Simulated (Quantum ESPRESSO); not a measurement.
# SiC (4H polytype, cell built by hand): band edges, effective masses and transport

Wanted: the gap, valleys, effective masses and constant-relaxation-time transport of SiC (4H polytype, cell built by hand).

Calculated with Quantum ESPRESSO 7.5; DFT PBEsol, scalar-relativistic, plane waves, GBRV ultrasoft pseudopotentials.

## 1. The structure

Symmetry: P6_3mc, No. 186, hexagonal system. Conventional cell: a = 3.081 Å, b = 3.081 Å, c = 10.063 Å, α = 90.00°, β = 90.00°, γ = 120.00°. Si has 4 C at 1.89 Å nearest. Nearest to Si lie 4 C at 1.89 Å. Nearest to C lie 4 Si at 1.89 Å. Nearest to C lie 4 Si at 1.89 Å. Farther neighbours are not listed.

## 2. A first look on a coarse mesh

A cheap first run: it tells metal from semiconductor and sets the mesh and the occupations of what follows.

File probe.in:

```
&CONTROL
  calculation = 'scf'
  prefix      = 'x'
  outdir      = './tmp'
  pseudo_dir  = './pseudo'
  tprnfor     = .true.
  tstress     = .true.
  verbosity   = 'high'
/
&SYSTEM
  ibrav       = 0
  nat         = 8
  ntyp        = 2
  ecutwfc     = 45.0
  ecutrho     = 270.0
  occupations = 'smearing'
  smearing    = 'gaussian'
  degauss     = 0.01
/
&ELECTRONS
  conv_thr         = 1.0d-07
  mixing_beta      = 0.7
  electron_maxstep = 100
/
ATOMIC_SPECIES
 Si     28.0850  Si.upf
 C      12.0110  C.upf
CELL_PARAMETERS angstrom
     3.081000000    0.000000000    0.000000000
    -1.540500000    2.668224000    0.000000000
     0.000000000    0.000000000   10.062504000
ATOMIC_POSITIONS crystal
 Si     0.666667000   0.333333000   0.000000000
 Si     0.000000000   0.000000000   0.250000000
 Si     0.333333000   0.666667000   0.500000000
 Si     0.000000000   0.000000000   0.750000000
 C      0.666667000   0.333333000   0.187500000
 C      0.000000000   0.000000000   0.437500000
 C      0.333333000   0.666667000   0.687500000
 C      0.000000000   0.000000000   0.937500000
K_POINTS automatic
 6 6 2 0 0 0
```

The run is started by

```bash
$ OMP_NUM_THREADS=1 mpirun -n 4 pw.x -nk 4 -in probe.in > probe.out
```

Output:

```text
Program PWSCF v.7.5

     This program is part of the open-source Quantum ESPRESSO suite
     for quantum simulation of materials; please cite
         "P. Giannozzi et al., J. Phys.:Condens. Matter 21 395502 (2009);
         "P. Giannozzi et al., J. Phys.:Condens. Matter 29 465901 (2017);
         "P. Giannozzi et al., J. Chem. Phys. 152 154105 (2020);
     in publications or presentations arising from this work. More details at

     Message from routine setup:
     using ibrav=0 with symmetry is DISCOURAGED, use correct ibrav instead

     G-vector sticks info
     --------------------
     sticks:   dense  smooth     PW     G-vecs:    dense   smooth      PW
     Sum         637     421    121                41871    22797    3861

     Using Slab Decomposition

     bravais-lattice index     =            0
     lattice parameter (alat)  =       5.8222  a.u.
     unit-cell volume          =     558.2345 (a.u.)^3
     number of atoms/cell      =            8
     number of atomic types    =            2
     number of electrons       =        32.00
     number of Kohn-Sham states=           20
     kinetic-energy cutoff     =      45.0000  Ry
     charge density cutoff     =     270.0000  Ry
     scf convergence threshold =      1.0E-07
     mixing beta               =       0.7000
     number of iterations used =            8  plain     mixing
     Exchange-correlation= SLA  PW   PSX  PSC
                           (   1   4  10   8   0   0   0)

     celldm(1)=   5.822246  celldm(2)=   0.000000  celldm(3)=   0.000000
     celldm(4)=   0.000000  celldm(5)=   0.000000  celldm(6)=   0.000000

     crystal axes: (cart. coord. in units of alat)
               a(1) = (   1.000000   0.000000   0.000000 )
               a(2) = (  -0.500000   0.866025   0.000000 )
               a(3) = (   0.000000   0.000000   3.265986 )

     reciprocal axes: (cart. coord. in units 2 pi/alat)
               b(1) = (  1.000000  0.577350 -0.000000 )
               b(2) = (  0.000000  1.154701  0.000000 )
               b(3) = (  0.000000 -0.000000  0.306186 )

     PseudoPot. # 1 for Si read from file:
     ./pseudo/Si.upf
     Pseudo is Ultrasoft + core correction, Zval =  4.0
     Using radial grid of  899 points,  6 beta functions with:
                l(1) =   0
                l(2) =   0
                l(3) =   1
                l(4) =   1
                l(5) =   2
                l(6) =   2
     Q(r) pseudized with  8 coefficients,  rinner =    0.900   0.900   0.900
                                                       0.900   0.900

     PseudoPot. # 2 for C  read from file:
     ./pseudo/C.upf
     Pseudo is Ultrasoft + core correction, Zval =  4.0
     Using radial grid of  721 points,  4 beta functions with:
                l(1) =   0
                l(2) =   0
                l(3) =   1
                l(4) =   1
     Q(r) pseudized with  8 coefficients,  rinner =    1.100   1.100   1.100

     atomic species   valence    mass     pseudopotential
     Si                4.00    28.08500     Si( 1.00)
     C                 4.00    12.01100     C ( 1.00)

     12 Sym. Ops. (no inversion) found ( 6 have fractional translation)

                                    s                        frac. trans.

      isym =  1     identity

 cryst.   s( 1) = (     1          0          0      )
                  (     0          1          0      )
                  (     0          0          1      )

 cart.    s( 1) = (  1.0000000  0.0000000  0.0000000 )
                  (  0.0000000  1.0000000  0.0000000 )
                  (  0.0000000  0.0000000  1.0000000 )

      isym =  2     180 deg rotation - cart. axis [0,0,1]

 cryst.   s( 2) = (    -1          0          0      )    f =(  0.0000000 )
                  (     0         -1          0      )       (  0.0000000 )
                  (     0          0          1      )       ( -0.5000000 )

 cart.    s( 2) = ( -1.0000000  0.0000000  0.0000000 )    f =( -0.0000000 )
                  (  0.0000000 -1.0000000  0.0000000 )       (  0.0000000 )
                  (  0.0000000  0.0000000  1.0000000 )       ( -1.6329932 )

      isym =  3      60 deg rotation - cryst. axis [0,0,1]

 cryst.   s( 3) = (     1          1          0      )    f =( -0.0000010 )
                  (    -1          0          0      )       ( -0.0000000 )
                  (     0          0          1      )       ( -0.5000000 )

 cart.    s( 3) = (  0.5000000 -0.8660255  0.0000000 )    f =( -0.0000010 )
                  (  0.8660253  0.5000000  0.0000000 )       ( -0.0000000 )
                  (  0.0000000  0.0000000  1.0000000 )       ( -1.6329932 )

      isym =  4      60 deg rotation - cryst. axis [0,0,-1]

 cryst.   s( 4) = (     0         -1          0      )    f =( -0.0000000 )
                  (     1          1          0      )       (  0.0000010 )
                  (     0          0          1      )       ( -0.5000000 )

 cart.    s( 4) = (  0.5000000  0.8660255  0.0000000 )    f =( -0.0000005 )
                  ( -0.8660253  0.5000000  0.0000000 )       (  0.0000009 )
                  (  0.0000000  0.0000000  1.0000000 )       ( -1.6329932 )

      isym =  5     120 deg rotation - cryst. axis [0,0,1]

 cryst.   s( 5) = (     0          1          0      )
                  (    -1         -1          0      )
                  (     0          0          1      )

 cart.    s( 5) = ( -0.5000000 -0.8660255  0.0000000 )
                  (  0.8660253 -0.5000000  0.0000000 )
                  (  0.0000000  0.0000000  1.0000000 )

      isym =  6     120 deg rotation - cryst. axis [0,0,-1]

 cryst.   s( 6) = (    -1         -1          0      )
                  (     1          0          0      )
                  (     0          0          1      )

 cart.    s( 6) = ( -0.5000000  0.8660255  0.0000000 )
                  ( -0.8660253 -0.5000000  0.0000000 )
                  (  0.0000000  0.0000000  1.0000000 )

      isym =  7     inv. 180 deg rotation - cart. axis [0,1,0]

 cryst.   s( 7) = (     1          0          0      )    f =( -0.0000010 )
                  (    -1         -1          0      )       (  0.0000000 )
                  (     0          0          1      )       ( -0.5000000 )

 cart.    s( 7) = (  1.0000000  0.0000000  0.0000000 )    f =( -0.0000010 )
                  (  0.0000000 -1.0000000  0.0000000 )       (  0.0000000 )
                  (  0.0000000  0.0000000  1.0000000 )       ( -1.6329932 )

      isym =  8     inv. 180 deg rotation - cart. axis [1,0,0]

 cryst.   s( 8) = (    -1          0          0      )
[...]
12.3572  12.6091  13.9058  14.8841

     occupation numbers
[...]
0.0000   0.0000   0.0000   0.0000

          k = 0.0000 0.3849-0.1531 (  2850 PWs)   bands (ev):

[...]
12.5720  12.5720  14.2685  14.2685

     occupation numbers
[...]
0.0000   0.0000   0.0000   0.0000

          k = 0.0000-0.5774 0.0000 (  2860 PWs)   bands (ev):

[...]
11.5963  11.7083  13.5843  14.1460

     occupation numbers
[...]
0.0000   0.0000   0.0000   0.0000

          k = 0.0000-0.5774-0.1531 (  2828 PWs)   bands (ev):

[...]
12.0014  12.0014  13.5899  13.5899

     occupation numbers
[...]
0.0000   0.0000   0.0000   0.0000

          k = 0.1667 0.2887 0.0000 (  2852 PWs)   bands (ev):

[...]
occupation numbers
[...]
k = 0.1667 0.2887-0.1531 (  2828 PWs)   bands (ev):

[...]
occupation numbers
[...]
k = 0.1667 0.4811 0.0000 (  2845 PWs)   bands (ev):

[...]
12.6877  13.5385  14.1667  15.4424

     occupation numbers
[...]
0.0000   0.0000   0.0000   0.0000

          k = 0.1667 0.4811-0.1531 (  2856 PWs)   bands (ev):

[...]
13.1096  13.1096  14.9275  14.9275

     occupation numbers
[...]
0.0000   0.0000   0.0000   0.0000

          k = 0.3333 0.5774 0.0000 (  2856 PWs)   bands (ev):

    -1.5291  -1.3085  -1.3085  -1.2210   1.7693   2.1715   2.1715   3.2203
     3.2203   3.3221   5.0814   5.0814   5.4348   6.5658   6.5658   7.8102
    13.3369  13.3369  14.5992  14.9984

     occupation numbers
     1.0000   1.0000   1.0000   1.0000   1.0000   1.0000   1.0000   1.0000
     1.0000   1.0000   1.0000   1.0000   1.0000   1.0000   1.0000   1.0000
     0.0000   0.0000   0.0000   0.0000

          k = 0.3333 0.5774-0.1531 (  2820 PWs)   bands (ev):

    -1.3896  -1.3896  -1.3074  -1.3074   2.0687   2.0687   2.4013   2.4013
     3.6805   3.6805   4.4107   4.4107   6.7075   6.7075   7.0064   7.0064
    12.5983  12.5983  16.1090  16.1090

     occupation numbers
     1.0000   1.0000   1.0000   1.0000   1.0000   1.0000   1.0000   1.0000
     1.0000   1.0000   1.0000   1.0000   1.0000   1.0000   1.0000   1.0000
     0.0000   0.0000   0.0000   0.0000

     the Fermi energy is    10.5673 ev

!    total energy              =     -84.29458133 Ry
     estimated scf accuracy    <       0.00000007 Ry
     smearing contrib. (-TS)   =      -0.00000000 Ry
     internal energy E=F+TS    =     -84.29458133 Ry

     The total energy is F=E-TS. E is the sum of the following terms:
     one-electron contribution =      22.33861999 Ry
     hartree contribution      =       9.24707606 Ry
     xc contribution           =     -32.20115738 Ry
     ewald contribution        =     -83.67912000 Ry

     convergence has been achieved in   9 iterations

     Forces acting on atoms (cartesian axes, Ry/au):

     atom    1 type  1   force =     0.00000000   -0.00000000   -0.00246087
     atom    2 type  1   force =     0.00000000    0.00000000   -0.00335286
     atom    3 type  1   force =    -0.00000000    0.00000000   -0.00246087
     atom    4 type  1   force =     0.00000000    0.00000000   -0.00335286
     atom    5 type  2   force =     0.00000000    0.00000000    0.00682892
     atom    6 type  2   force =     0.00000000   -0.00000000   -0.00101519
     atom    7 type  2   force =     0.00000000    0.00000000    0.00682892
     atom    8 type  2   force =     0.00000000   -0.00000000   -0.00101519
     The non-local contrib.  to forces
     atom    1 type  1   force =     0.00000000   -0.00000000   -0.00294433
     atom    2 type  1   force =     0.00000000   -0.00000000   -0.00663136
     atom    3 type  1   force =     0.00000000    0.00000000   -0.00294433
     atom    4 type  1   force =     0.00000000    0.00000000   -0.00663136
     atom    5 type  2   force =    -0.00000000    0.00000000    0.00448121
     atom    6 type  2   force =     0.00000000   -0.00000000    0.01068241
     atom    7 type  2   force =     0.00000000    0.00000000    0.00448121
     atom    8 type  2   force =     0.00000000    0.00000000    0.01068241
     The ionic contribution  to forces
[...]
The local contribution  to forces
[...]
The core correction contribution to forces
[...]
The Hubbard contrib.    to forces
[...]
The SCF correction term to forces
     atom    1 type  1   force =     0.00000000   -0.00000000    0.00001763
     atom    2 type  1   force =    -0.00000000    0.00000000   -0.00001589
     atom    3 type  1   force =     0.00000000   -0.00000000    0.00001763
     atom    4 type  1   force =     0.00000000   -0.00000000   -0.00001589
     atom    5 type  2   force =     0.00000000   -0.00000000   -0.00004978
     atom    6 type  2   force =    -0.00000000    0.00000000    0.00005686
     atom    7 type  2   force =    -0.00000000    0.00000000   -0.00004978
     atom    8 type  2   force =    -0.00000000    0.00000000    0.00005686

     Total force =     0.011398     Total SCF correction =     0.000112

     Computing stress (Cartesian axis) and pressure

          total   stress  (Ry/bohr**3)                   (kbar)     P=       -1.69
  -0.00004453   0.00000000   0.00000000           -6.55        0.00        0.00
  -0.00000000  -0.00004453   0.00000000           -0.00       -6.55        0.00
   0.00000000   0.00000000   0.00005450            0.00        0.00        8.02

     kinetic stress (kbar)   6943.61      0.00      0.00
                                0.00   6943.62      0.00
                                0.00      0.00   6945.72

     local   stress (kbar)   -938.99      0.01     -0.00
                                0.01   -938.99      0.00
                               -0.00      0.00  -1161.30

     nonloc. stress (kbar)   2807.99     -0.00      0.00
                                0.00   2807.99      0.00
                                0.00      0.00   2801.85

     hartree stress (kbar)    789.99     -0.00     -0.00
                               -0.00    789.99      0.00
                               -0.00      0.00    856.79

     exc-cor stress (kbar)   -121.80     -0.00      0.00
                               -0.00   -121.80     -0.00
                                0.00     -0.00   -121.53

     corecor stress (kbar)  -2079.31      0.00     -0.00
                                0.00  -2079.31      0.00
                               -0.00      0.00  -2078.59

     ewald   stress (kbar)  -7408.03     -0.01     -0.00
                               -0.01  -7408.04     -0.00
                               -0.00     -0.00  -7234.92

     hubbard stress (kbar)      0.00      0.00      0.00
                                0.00      0.00      0.00
                                0.00      0.00      0.00

     DFT-D   stress (kbar)      0.00      0.00      0.00
[...]
XDM     stress (kbar)      0.00      0.00      0.00
[...]
dft-nl  stress (kbar)      0.00      0.00      0.00
                                0.00      0.00      0.00
                                0.00      0.00      0.00

     TS-vdW  stress (kbar)      0.00      0.00      0.00
                                0.00      0.00      0.00
                                0.00      0.00      0.00

     MDB     stress (kbar)      0.00      0.00      0.00
                                0.00      0.00      0.00
                                0.00      0.00      0.00

     3D-RISM stress (kbar)      0.00      0.00      0.00
                                0.00      0.00      0.00
                                0.00      0.00      0.00

     Writing all to output data dir ./tmp/x.save/ :
     XML data file, charge density, pseudopotentials, collected wavefunctions

   JOB DONE.
```

Wall time 5.3 s (4 MPI ranks of Arm Neoverse V2, shared host); peak memory 0.1 GiB.

A gap read on the k-mesh alone can miss the band edges.

This step gave:

```yaml
free_energy: -1146.8862 eV
energy_per_atom: -143.3608 eV
volume_per_atom: 10.34 Å³
pressure: -0.1693 GPa
gap_on_the_ground_state_mesh: 2.113 eV
```

Force by atom:

```
atom  x (eV/Å)  y (eV/Å)  z (eV/Å)   size
 Si1     0.000     0.000    -0.063  0.063
 Si2     0.000     0.000    -0.086  0.086
 Si3     0.000     0.000    -0.063  0.063
 Si4     0.000     0.000    -0.086  0.086
  C5     0.000     0.000     0.176  0.176
  C6     0.000     0.000    -0.026  0.026
  C7     0.000     0.000     0.176  0.176
  C8     0.000     0.000    -0.026  0.026
```

The cell starts near rest (-0.2 GPa), and the mesh shows a gap of 2.11 eV.

(Continued in part 2 of 7.)

[Launcher and loader lines and one remark on files are left out of these logs.]

[Logs are printed without paths, hosts, clocks, repeated set-up lines and the standing remarks that a program may print on its own settings, such as how far it seeks lower states.]

[Hosts, paths, dates, database ids (printed as entryN), source tags and the programs' standing remarks are cut or masked in the printed files.]
